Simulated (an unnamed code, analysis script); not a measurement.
**1 ML Cr on Rh(111), fcc site, 1 substrate layer: how near to magnetism**

Is 1 ML Cr on Rh(111), fcc site, 1 substrate layer magnetic, nearly magnetic or plainly paramagnetic? E(M) and M(B) tell.

Method: LDA, PAW set soft_1 (files made for PBE), in the unnamed code.

**1. Set-up**

The cell holds 2 atoms: 1 Rh and 1 Cr. Its edges and angles: a = 2.684 Å, b = 2.684 Å, c = 16.115 Å, α = 90.0°, β = 90.0°, γ = 120.0°. Pseudomorphic film on a typed substrate lattice, hard-sphere layer spacings, 14 Å of vacuum. Regions: substrate, 1 atom (1 Rh); film, 1 atom (1 Cr). Vacuum lies along c.

**2. Starting state**

A collinear run comes first: it shows whether moments survive, and how large they are.

input.yaml

```yaml
crystal:
  lattice:
    - [2.683965, 0.0, 0.0]
    - [-1.341983, 2.324382, 0.0]
    - [0.0, 0.0, 16.115081]
  atoms:
    - { symbol: Rh, position: [0.0, 0.0, 0.434376] }
    - { symbol: Cr, position: [0.666667, 0.333333, 0.565624], spin: 2.5 }
magnetization:
  spin_polarized: true
kpoints:
  mp_grid: { grid: [8, 8, 1] }
hamiltonian:
  xc: lda
  pseudopotentials: { kind: paw, paw: { folder: soft_1 }, xc_functional: pbe }
scf:
  occupations: { method: fermi_dirac, width: 0.1 }
  max_iter: 120
  convergence: { dr2_threshold: 1.0e-08 }
  lower_state_search: "off"
```

On the command line:

```
> dft run input.yaml --threads 2 --pin off --max-ram 5120MiB --backend cpu --events-out ev --progress --plain --runs-dir out
```

Numbers of over 12 decimals in the logs are rounded to 6 here.

The log of the run:

```text
Warning: the atoms were moved onto the symmetric positions of the space group found under crystal.symmetry.tolerance 1.0e-5 (fractional; no operation is sought that the atoms, as they stand in a round, miss by more than twice it, and no atom is moved by as much as it), and the run uses the moved positions. Before a round's move an operation carried an atom to 1.34e-6 Å from where it should land, the largest such dist [...]
Engine: dft, aarch64-unknown-linux-gnu
Pseudopotentials: kind: paw
Pseudopotential: Rh, paw, valence charge 17, recommended cutoff 420 eV (normal), soft_1/Rh.paw
Pseudopotential: Cr, paw, valence charge 14, recommended cutoff 420 eV (normal), soft_1/Cr.paw
Functional definition: SPW92
  exchange = slater_x
  correlation = pw_c
Crystal: 2 atoms, lattice volume = 100.535 Å³
Basis set: ecut = 420 eV, 2027 PW (Γ)
Bands: 21, of which v1, the nominal top of the filled ones, is band 16 counted from 1 (15 counted from 0)
Symmetry: 6 space group operations
Space group: P3m1 (ITA 156), of the structure as read, at distance tolerance 4.6e-5 Å
Magnetic group: BNS 156.49 (UNI 1279), of the structure as read, at distance tolerance 4.6e-5 Å
k-points: 10 of 64 (time reversal used)
Non-local potential: Rh, projectors of the file, l = 0: 3, l = 1: 2, l = 2: 2, l = 3: 1
Non-local potential: Cr, projectors of the file, l = 0: 3, l = 1: 2, l = 2: 3, l = 3: 1
PAW form: soft (Blöchl's): semilocal exchange-correlation on the pseudo side does not see the compensation charge
PAW frozen core: Rh, regenerated for the run's functional, and the local potential with it (the file was generated under x = pbe(κ = 0.804, μ = 0.219515), c = pbe(β = 0.066725))
PAW frozen core: Cr, regenerated for the run's functional, and the local potential with it (the file was generated under x = pbe(κ = 0.804, μ = 0.219515), c = pbe(β = 0.066725))
PAW one-centre angular grid: Rh, 590 points (default); XC on 64 Gauss nodes
PAW one-centre angular grid: Cr, 590 points (default); XC on 64 Gauss nodes
Initial density: superposition of atomic densities (neutral atoms: chi_scale 0, normalization atom)
Starting moments: Σ|m| = 2.5 μB on 1 of 2 sites
Initial wavefunctions: pseudopotential atomic-orbital guess
Functional: x = slater, c = lda
SCF iter   1: F=—  HF=-9601.405661 eV  |F-HF|=—  |Δ(HF+E_count)|=         —  Δρ=9.73e-2 (↑9.73e-2 ↓2.32e-2)  dr2=1.90e1  dr2_m=1.87e0  M=1.540 μB ∫|m|=1.662 μB  β_m=0.30  ethr=3.10e-3  ⟨swp⟩=7.5  Hψ=2137  notcnv=0
preconditioner: auto → LDOS  [metal: Δε(μ)=0.039 eV  Ē_g=5.625 eV  σ=0.100 eV  W_gap=0.10  n_scr=10 (ndim 8)  ℏωp=14.3 eV  f_vac=0.618  D(μ)=3.11/eV (n_scr^D=12)]
spin=Collinear: LDOS preconditioning applied to the charge; magnetization (m = ρ↑ − ρ↓) channel mixes plain (no charge-response kernel on spin).
SCF iter   2: F=—  HF=-9599.522694 eV  |F-HF|=—  |Δ(HF+E_count)|=    1.88e0  Δρ=4.97e-2 (↑4.97e-2 ↓1.49e-2)  dr2=6.77e0  dr2_m=5.71e-1  M=1.708 μB ∫|m|=1.790 μB  β_m=0.30  ethr=3.10e-3  ⟨swp⟩=3.0  Hψ=1080  notcnv=0
SCF iter   3: F=—  HF=-9599.141207 eV  |F-HF|=—  |Δ(HF+E_count)|=   3.81e-1  Δρ=1.60e-2 (↑1.60e-2 ↓1.41e-2)  dr2=7.41e-1  dr2_m=1.44e-1  M=1.755 μB ∫|m|=1.895 μB  β_m=0.30  ethr=3.10e-3  ⟨swp⟩=6.6  Hψ=3255  notcnv=0  defer=7
automatic band count: the SCF goes on with 25 bands, as 21 were too few: the levels above may hold too much charge
SCF iter   4: F=—  HF=-9599.152130 eV  |F-HF|=—  |Δ(HF+E_count)|=   1.09e-2  Δρ=1.75e-2 (↑1.75e-2 ↓1.13e-2)  dr2=2.18e-1  dr2_m=1.75e-1  M=1.551 μB ∫|m|=1.735 μB  β_m=0.30  ethr=2.39e-3  ⟨swp⟩=2.0  Hψ=793  notcnv=0  defer=31
SCF iter   5: F=—  HF=-9599.170842 eV  |F-HF|=—  |Δ(HF+E_count)|=   1.87e-2  Δρ=1.32e-2 (↑1.32e-2 ↓1.16e-2)  dr2=9.65e-3  dr2_m=1.39e-1  M=1.428 μB ∫|m|=1.658 μB  β_m=0.30  ethr=7.02e-4  ⟨swp⟩=1.8  Hψ=528  notcnv=0  defer=31
SCF iter   6: F=—  HF=-9599.187376 eV  |F-HF|=—  |Δ(HF+E_count)|=   1.65e-2  Δρ=1.16e-2 (↑9.94e-3 ↓1.16e-2)  dr2=1.30e-2  dr2_m=1.06e-1  M=1.348 μB ∫|m|=1.594 μB  β_m=0.30  ethr=3.11e-5  ⟨swp⟩=2.6  Hψ=907  notcnv=0  defer=31
SCF iter   7: F=—  HF=-9599.200774 eV  |F-HF|=—  |Δ(HF+E_count)|=   1.34e-2  Δρ=1.10e-2 (↑1.10e-2 ↓1.04e-2)  dr2=9.37e-3  dr2_m=1.05e-1  M=1.241 μB ∫|m|=1.490 μB  β_m=0.30  ethr=3.11e-5  ⟨swp⟩=1.9  Hψ=567  notcnv=0  defer=31
SCF iter   8: F=—  HF=-9599.212136 eV  |F-HF|=—  |Δ(HF+E_count)|=   1.14e-2  Δρ=9.57e-3 (↑9.46e-3 ↓9.57e-3)  dr2=1.01e-3  dr2_m=8.32e-2  M=1.178 μB ∫|m|=1.418 μB  β_m=0.30  ethr=3.02e-5  ⟨swp⟩=2.2  Hψ=678  notcnv=0  defer=31
SCF iter   9: F=—  HF=-9599.222308 eV  |F-HF|=—  |Δ(HF+E_count)|=   1.02e-2  Δρ=9.33e-3 (↑9.33e-3 ↓9.07e-3)  dr2=2.57e-3  dr2_m=7.79e-2  M=1.092 μB ∫|m|=1.333 μB  β_m=0.30  ethr=3.26e-6  ⟨swp⟩=2.4  Hψ=762  notcnv=0  defer=31
SCF iter  10: F=—  HF=-9599.231576 eV  |F-HF|=—  |Δ(HF+E_count)|=   9.27e-3  Δρ=8.74e-3 (↑8.74e-3 ↓8.43e-3)  dr2=5.52e-4  dr2_m=6.78e-2  M=1.023 μB ∫|m|=1.259 μB  β_m=0.30  ethr=3.26e-6  ⟨swp⟩=1.8  Hψ=620  notcnv=0  defer=31
[...]
spin-set hold released at iteration 15 (site moments' squared step at or under half its running peak, from the soft ceiling on): the magnetisation degrees of freedom join the quasi-Newton model from the next iteration; the mixer history was flushed
[...]
SCF iter  23: F=—  HF=-9599.307776 eV  |F-HF|=—  |Δ(HF+E_count)|=   1.47e-6  Δρ=5.63e-5 (↑5.63e-5 ↓4.70e-5)  dr2=1.40e-5  dr2_m=1.47e-6  M=0.002 μB ∫|m|=0.002 μB  β_m=0.83  ethr=1.08e-7  ⟨swp⟩=2.3  Hψ=637  notcnv=0  defer=26
SCF iter  24: F=—  HF=-9599.307766 eV  |F-HF|=—  |Δ(HF+E_count)|=   9.64e-6  Δρ=2.46e-5 (↑2.46e-5 ↓1.21e-5)  dr2=1.50e-6  dr2_m=1.05e-7  M=0.002 μB ∫|m|=0.002 μB  β_m=0.70  ethr=4.51e-8  ⟨swp⟩=1.6  Hψ=502  notcnv=0  defer=26
SCF iter  25: F=—  HF=-9599.307772 eV  |F-HF|=—  |Δ(HF+E_count)|=   5.68e-6  Δρ=6.92e-6 (↑6.92e-6 ↓6.27e-6)  dr2=4.74e-8  dr2_m=3.28e-8  M=0.001 μB ∫|m|=0.001 μB  β_m=0.85  ethr=4.83e-9  ⟨swp⟩=1.9  Hψ=655  notcnv=0  defer=27
iter 26 did not close the SCF: its close was put off for the exchange–correlation potential of the local minority spin (scf_convergence_deferred on its scf_iter line)
SCF iter  26: F=-9599.307772 eV  HF=-9599.307772 eV  |F-HF|=3.38e-9  |Δ(HF+E_count)|=   1.06e-7  Δρ=1.37e-6 (↑1.37e-6 ↓1.35e-6)  dr2=8.91e-9  dr2_m=1.28e-9  M=0.000 μB ∫|m|=0.000 μB  β_m=0.93  ethr=3.23e-11  ⟨swp⟩=1.9  Hψ=1496  notcnv=0
iter 27 did not close the SCF: its close was put off for a magnetic moment that had not settled (scf_convergence_deferred on its scf_iter line)
SCF iter  27: F=-9599.307772 eV  HF=-9599.307772 eV  |F-HF|=1.61e-9  |Δ(HF+E_count)|=   4.38e-9  Δρ=8.38e-7 (↑7.18e-7 ↓8.38e-7)  dr2=1.92e-9  dr2_m=6.57e-11  M=-0.000 μB ∫|m|=0.000 μB  β_m=0.82  ethr=2.87e-11  ⟨swp⟩=1.0  Hψ=1320  notcnv=0
iter 28 did not close the SCF: its close was put off for a magnetic moment that had not settled (scf_convergence_deferred on its scf_iter line)
SCF iter  28: F=-9599.307772 eV  HF=-9599.307772 eV  |F-HF|=1.13e-10  |Δ(HF+E_count)|=  2.18e-10  Δρ=3.37e-7 (↑3.37e-7 ↓2.18e-7)  dr2=2.14e-10  dr2_m=3.29e-11  M=-0.000 μB ∫|m|=0.000 μB  β_m=0.82  ethr=6.20e-12  ⟨swp⟩=1.0  Hψ=1494  notcnv=0
SCF iter  29: F=-9599.307772 eV  HF=-9599.307772 eV  |F-HF|=2.55e-11  |Δ(HF+E_count)|=  5.64e-11  Δρ=1.47e-7 (↑6.81e-8 ↓1.47e-7)  dr2=3.75e-11  dr2_m=3.51e-12  M=-0.000 μB ∫|m|=0.000 μB  ethr=1.00e-12  ⟨swp⟩=1.0  Hψ=1373  notcnv=0
WARN: the starting moments were not kept: the SCF closed with an absolute magnetisation of 1.0e-5 μB, where they sum to 2.5 μB in size (1 site). That is at most 0.1 of that sum. Measured as dr2_m measures the in/out step, that magnetisation stands 5.9e-11 eV from none, at or under the dr2_threshold of 1.0e-8 eV: it is no larger than a step whose dr2_m would equal this threshold. The system may hold no moment; this SC [...]
SCF 1 converged in 29 iterations: F = -9599.307772 eV  dr2 = 3.75e-11
  greatest PAW one-centre occupation: 1.001 electrons in one spin orbital (limit 2), on the Cr atom at site 1 (counted from 0), in its partial waves of l = 0
SCF converged after 29 iterations
Magnetization: -0.0000 μB (15.5000 up, 15.5000 down)
Absolute magnetization: 0.0000 μB (∫|ρ↑−ρ↓|, with the PAW one-centre terms)
Spin contamination: 0.0000 ħ² per cell (⟨S²⟩ above its minimum at these occupations)
Per-site moments (μB) at R_I (Å): [(1.270273829242909e-6, 1.081565), (-7.237225198988382e-6, 1.081565)]
Free energy (F): -9599.307772 eV
Harris-Foulkes:  -9599.307772 eV  (|F-HF|=2.55e-11)
Internal energy: -9599.210999 eV  (E = F + TS)
E sigma→0 (E₀):  -9599.259386 eV
Entropy (-TS):   -0.096773 eV (-48.386 meV/atom)
Fermi energy:    1.356219 eV
--- Per-component energies (eV) ---
  E_band       = -824.713660
  E_kinetic    = 833.334630
  E_local      = -24366.838946  (includes V_loc(G=0)·N_el)
  E_nonlocal   = 352.842844
  E_hartree    = 11656.982763
  E_xc         = -311.514890
  E_vxc        = -394.476355  (∫ρ·V_xc dr)
  E_paw        = -4644.934192  (= ΣΔE_a)
  E_vpaw       = -563.541776  (= ΣTr[D̂ρ^β])
  E_aug_tail   = 0.000793  (compensation charges beyond the density's cutoff)
  E_ewald      = 6879.928392
  E_core_change = 0.987607  (= ΣΔE_core)
  E_smearing   = -0.096773  (= −TS)
  E_closure    = -0.000000  (closes the sum)
  Σ components = -9599.307772   (vs F -9599.307772, Δ=0.00e0)
```

Run time: 7.3 s. Hardware: 2 threads of Arm Neoverse V1, shared host; peak memory 0.33 GiB; 13 s of CPU time.

The column dr2 measures how far the density is from self-consistency, as an energy; F and HF (Harris–Foulkes) agree once it is small.

The spin moment in the atom's sphere vanishes on all atoms.

Tables count atoms from 1; parts of the log count from 0.

The run ends non-magnetic, with a net moment of 0 μB a cell. The run left the order that was typed.

**3. Denser mesh**

Levels at the Fermi energy are partly filled, so moments and energy differences can hang on the k-mesh, and the state is solved again on a denser one.

input.yaml: that of step 2 with these lines changed.

```diff
@@ -11,3 +11,3 @@
 kpoints:
-  mp_grid: { grid: [8, 8, 1] }
+  mp_grid: { grid: [23, 23, 1] }
 hamiltonian:
@@ -20 +20,3 @@
   lower_state_search: "off"
+basis:
+  ecutwfc: 420.0
```

The log of the run:

```text
[...]
Crystal: 2 atoms, lattice volume = 100.535 Å³
Basis set: ecut = 420 eV, 2027 PW (Γ)
Bands: 21, of which v1, the nominal top of the filled ones, is band 16 counted from 1 (15 counted from 0)
Symmetry: 6 space group operations
[...]
k-points: 56 of 529 (time reversal used)
[...]
Starting moments: Σ|m| = 2.5 μB on 1 of 2 sites
[...]
Magnetization: 0.0000 μB (15.5000 up, 15.5000 down)
Absolute magnetization: 0.0000 μB (∫|ρ↑−ρ↓|, with the PAW one-centre terms)
[...]
Per-site moments (μB) at R_I (Å): [(3.1202328701440323e-6, 1.081565), (-6.177247765836468e-7, 1.081565)]
Free energy (F): -9599.307239 eV
[...]
Internal energy: -9599.210349 eV  (E = F + TS)
E sigma→0 (E₀):  -9599.258794 eV
Entropy (-TS):   -0.096890 eV (-48.445 meV/atom)
Fermi energy:    1.354100 eV
[...]
[key lines of the parts left out:]
SCF converged after 30 iterations
```

Wall time 34 s (2 threads); peak memory 0.52 GiB; 66 s of CPU time.

The spin moment in the atom's sphere vanishes on all atoms.

The run ends non-magnetic, with a net moment of 0 μB a cell, against 0 μB on the first mesh.

**4. Without spin**

The state without spin is the zero of E(M).

input.yaml, the sections that differ from step 3:

```yaml
crystal:
  lattice:
    - [2.683965, 0.0, 0.0]
    - [-1.341983, 2.324382, 0.0]
    - [0.0, 0.0, 16.115081]
  atoms:
    - { symbol: Rh, position: [0.0, 0.0, 0.434376] }
    - { symbol: Cr, position: [0.666667, 0.333333, 0.565624] }
scf:
  occupations: { method: fermi_dirac, width: 0.1 }
  max_iter: 120
  convergence: { dr2_threshold: 1.0e-08 }
# kpoints, hamiltonian, basis: as in step 3
# magnetization: removed
```

On the command line:

```
> dft run input.yaml --threads 1 --pin off --max-ram 2560MiB --backend cpu --events-out ev --progress --plain --runs-dir out
```

The log of the run:

```text
[...]
Crystal: 2 atoms, lattice volume = 100.535 Å³
Basis set: ecut = 420 eV, 2027 PW (Γ)
Bands: 20, of which v1, the nominal top of the filled ones, is band 16 counted from 1 (15 counted from 0)
Symmetry: 6 space group operations
[...]
k-points: 56 of 529 (time reversal used)
[...]
SCF iter   1: F=—  HF=-9602.030565 eV  |F-HF|=—  |Δ(HF+E_count)|=         —  Δρ=1.12e-1  dr2=1.50e1  ethr=3.10e-3  ⟨swp⟩=7.2  Hψ=5749  notcnv=0
[...]
SCF iter  13: F=-9599.307239 eV  HF=-9599.307239 eV  |F-HF|=1.05e-9  |Δ(HF+E_count)|=  6.77e-10  Δρ=1.03e-6  dr2=1.58e-9  ethr=3.23e-11  ⟨swp⟩=2.4  Hψ=2191  notcnv=0
SCF 1 converged in 13 iterations: F = -9599.307239 eV  dr2 = 1.58e-9
[...]
SCF converged after 13 iterations
Free energy (F): -9599.307239 eV
[...]
Internal energy: -9599.210349 eV  (E = F + TS)
E sigma→0 (E₀):  -9599.258794 eV
Entropy (-TS):   -0.096891 eV (-48.445 meV/atom)
Fermi energy:    1.354096 eV
[...]
```

The job ended after 14 s (1 thread; peak memory 0.39 GiB).

**5. Without spin, levels printed**

input.yaml: that of step 4 with these lines changed.

```diff
@@ -19 +19,3 @@
   ecutwfc: 420.0
+output:
+  eigenvalues: true
```

The log of the run:

```text
[...]
Crystal: 2 atoms, lattice volume = 100.535 Å³
Basis set: ecut = 420 eV, 2027 PW (Γ)
Bands: 20, of which v1, the nominal top of the filled ones, is band 16 counted from 1 (15 counted from 0)
Symmetry: 6 space group operations
[...]
k-points: 56 of 529 (time reversal used)
[...]
Fermi energy:    1.354096 eV
[...]
--- Band table (eV; the first three rows and the last of 56) ---
  k-point 0: bands = [... 12 lower, -0.4434, 0.5584, 0.5584, 0.7573, 1.5708, 1.5708, 2.2943, 2.5996]
  k-point 1: bands = [... 12 lower, -0.4310, 0.3761, 0.5616, 0.8746, 1.5320, 1.5830, 2.0772, 2.6001]
  k-point 2: bands = [... 12 lower, -0.4069, 0.0821, 0.5648, 0.9774, 1.4001, 1.6269, 1.9696, 2.6005]
  k-point 55: bands = [... 12 lower, -1.0088, 0.6673, 0.7672, 1.7174, 1.9948, 2.3774, 7.9297, 8.4751]
[key lines of the parts left out:]
SCF converged after 13 iterations
Free energy (F): -9599.307239 eV
```

Elapsed: 15 s, on 1 thread; peak memory 0.39 GiB.

**6. Total moment fixed at 0.136 μB**

Two Fermi levels, one a spin, hold the total moment exactly, which reaches states that a free run would leave.

input.yaml, the sections that differ from step 5:

```yaml
crystal:
  lattice:
    - [2.683965, 0.0, 0.0]
    - [-1.341983, 2.324382, 0.0]
    - [0.0, 0.0, 16.115081]
  atoms:
    - { symbol: Rh, position: [0.0, 0.0, 0.434376] }
    - { symbol: Cr, position: [0.666667, 0.333333, 0.565624], spin: 0.136 }
magnetization:
  spin_polarized: true
  initial_magnetization: 0.136
  spin_locking: { lock_magnetization: hard }
scf:
  occupations: { method: fermi_dirac, width: 0.1 }
  max_iter: 120
  convergence: { dr2_threshold: 1.0e-08 }
  lower_state_search: "off"
# kpoints, hamiltonian, basis: as in step 5
# output: removed
```

The log of the run:

```text
[...]
Crystal: 2 atoms, lattice volume = 100.535 Å³
Basis set: ecut = 420 eV, 2027 PW (Γ)
Bands: 20, of which v1, the nominal top of the filled ones, is band 16 counted from 1 (15 counted from 0)
Symmetry: 6 space group operations
[...]
k-points: 56 of 529 (time reversal used)
[...]
Starting moments: Σ|m| = 0.136 μB on 1 of 2 sites
[...]
SCF iter   1: F=—  HF=-9602.027567 eV  |F-HF|=—  |Δ(HF+E_count)|=         —  Δρ=5.75e-2 (↑5.75e-2 ↓5.41e-2)  dr2=1.50e1  dr2_m=3.65e-3  M=0.136 μB ∫|m|=0.137 μB  β_m=0.30  ethr=3.10e-3  ⟨swp⟩=7.3  Hψ=11503  notcnv=0
[...]
SCF iter  14: F=-9599.306184 eV  HF=-9599.306184 eV  |F-HF|=2.26e-10  |Δ(HF+E_count)|=  2.58e-10  Δρ=3.52e-7 (↑2.59e-7 ↓3.52e-7)  dr2=2.67e-10  dr2_m=2.57e-11  M=0.136 μB ∫|m|=0.138 μB  ethr=1.63e-12  ⟨swp⟩=1.0  Hψ=7278  notcnv=0
SCF 1 converged in 14 iterations: F = -9599.306184 eV  dr2 = 2.67e-10
[...]
SCF converged after 14 iterations
Stability checked in part: among states of this total moment the steps that led to this state did not find it unstable. No probe was made; neither looks for a lower state of another moment (fixed_total_moment; see scf.lower_state_search)
Magnetization: 0.1360 μB (15.5680 up, 15.4320 down)
Absolute magnetization: 0.1379 μB (∫|ρ↑−ρ↓|, with the PAW one-centre terms)
[...]
Per-site moments (μB) at R_I (Å): [(0.00943726, 1.081565), (0.101343, 1.081565)]
Free energy (F): -9599.306184 eV
[...]
Internal energy: -9599.209050 eV  (E = F + TS)
E sigma→0 (E₀):  -9599.257617 eV
Entropy (-TS):   -0.097134 eV (-48.567 meV/atom)
Fermi energy:    1.358113 (↑ 1.373663, ↓ 1.342563) eV
[...]
```

Run time: 32 s. Hardware: 1 thread; peak memory 0.46 GiB.

The energy is 1.05 meV from the state without spin, and the largest site carries 0.101 μB.

**7. Total moment fixed at 0.273 μB**

input.yaml, the sections that differ from step 6:

```yaml
crystal:
  lattice:
    - [2.683965, 0.0, 0.0]
    - [-1.341983, 2.324382, 0.0]
    - [0.0, 0.0, 16.115081]
  atoms:
    - { symbol: Rh, position: [0.0, 0.0, 0.434376] }
    - { symbol: Cr, position: [0.666667, 0.333333, 0.565624], spin: 0.273 }
magnetization:
  spin_polarized: true
  initial_magnetization: 0.273
  spin_locking: { lock_magnetization: hard }
# kpoints, hamiltonian, scf, basis: as in step 6
```

The log of the run:

```text
[...]
Crystal: 2 atoms, lattice volume = 100.535 Å³
Basis set: ecut = 420 eV, 2027 PW (Γ)
Bands: 20, of which v1, the nominal top of the filled ones, is band 16 counted from 1 (15 counted from 0)
Symmetry: 6 space group operations
[...]
k-points: 56 of 529 (time reversal used)
[...]
Starting moments: Σ|m| = 0.273 μB on 1 of 2 sites
[...]
Magnetization: 0.2730 μB (15.6365 up, 15.3635 down)
Absolute magnetization: 0.2768 μB (∫|ρ↑−ρ↓|, with the PAW one-centre terms)
[...]
Per-site moments (μB) at R_I (Å): [(0.018756, 1.081565), (0.204143, 1.081565)]
Free energy (F): -9599.302966 eV
[...]
Internal energy: -9599.204936 eV  (E = F + TS)
E sigma→0 (E₀):  -9599.253951 eV
Entropy (-TS):   -0.098029 eV (-49.015 meV/atom)
Fermi energy:    1.369654 (↑ 1.401122, ↓ 1.338185) eV
[...]
[key lines of the parts left out:]
SCF converged after 14 iterations
```

Wall time 32 s (1 thread); peak memory 0.46 GiB.

The energy is 4.27 meV from the state without spin, and the largest site carries 0.204 μB.

**8. Total moment fixed at 0.955 μB**

input.yaml, the sections that differ from step 7:

```yaml
crystal:
  lattice:
    - [2.683965, 0.0, 0.0]
    - [-1.341983, 2.324382, 0.0]
    - [0.0, 0.0, 16.115081]
  atoms:
    - { symbol: Rh, position: [0.0, 0.0, 0.434376] }
    - { symbol: Cr, position: [0.666667, 0.333333, 0.565624], spin: 0.955 }
magnetization:
  spin_polarized: true
  initial_magnetization: 0.955
  spin_locking: { lock_magnetization: hard }
# kpoints, hamiltonian, scf, basis: as in step 7
```

The log of the run:

```text
[...]
Crystal: 2 atoms, lattice volume = 100.535 Å³
Basis set: ecut = 420 eV, 2027 PW (Γ)
Bands: 20, of which v1, the nominal top of the filled ones, is band 16 counted from 1 (15 counted from 0)
Symmetry: 6 space group operations
[...]
k-points: 56 of 529 (time reversal used)
[...]
Starting moments: Σ|m| = 0.955 μB on 1 of 2 sites
[...]
Magnetization: 0.9550 μB (15.9775 up, 15.0225 down)
Absolute magnetization: 0.9769 μB (∫|ρ↑−ρ↓|, with the PAW one-centre terms)
[...]
Per-site moments (μB) at R_I (Å): [(0.043326, 1.081565), (0.751519, 1.081565)]
Free energy (F): -9599.256829 eV
[...]
Internal energy: -9599.138432 eV  (E = F + TS)
E sigma→0 (E₀):  -9599.197630 eV
Entropy (-TS):   -0.118398 eV (-59.199 meV/atom)
Fermi energy:    1.475293 (↑ 1.571429, ↓ 1.379157) eV
[...]
[key lines of the parts left out:]
SCF converged after 14 iterations
```

It took 30 s on 1 thread; peak memory 0.47 GiB.

The energy is 50.4 meV from the state without spin, and the largest site carries 0.752 μB.

(Continued in part 2 of 2.)

[Logs and program files are shortened in this print: banners, set-up blocks, solver, clock and traceback lines can be left out without a mark of their own.]

[Logs are printed without paths, hosts, clocks, repeated set-up lines and the standing remarks that a program may print on its own settings, such as how far it seeks lower states.]

[Hosts, paths, dates, database ids (printed as entryN), source tags and the programs' standing remarks are cut or masked in the printed files.]
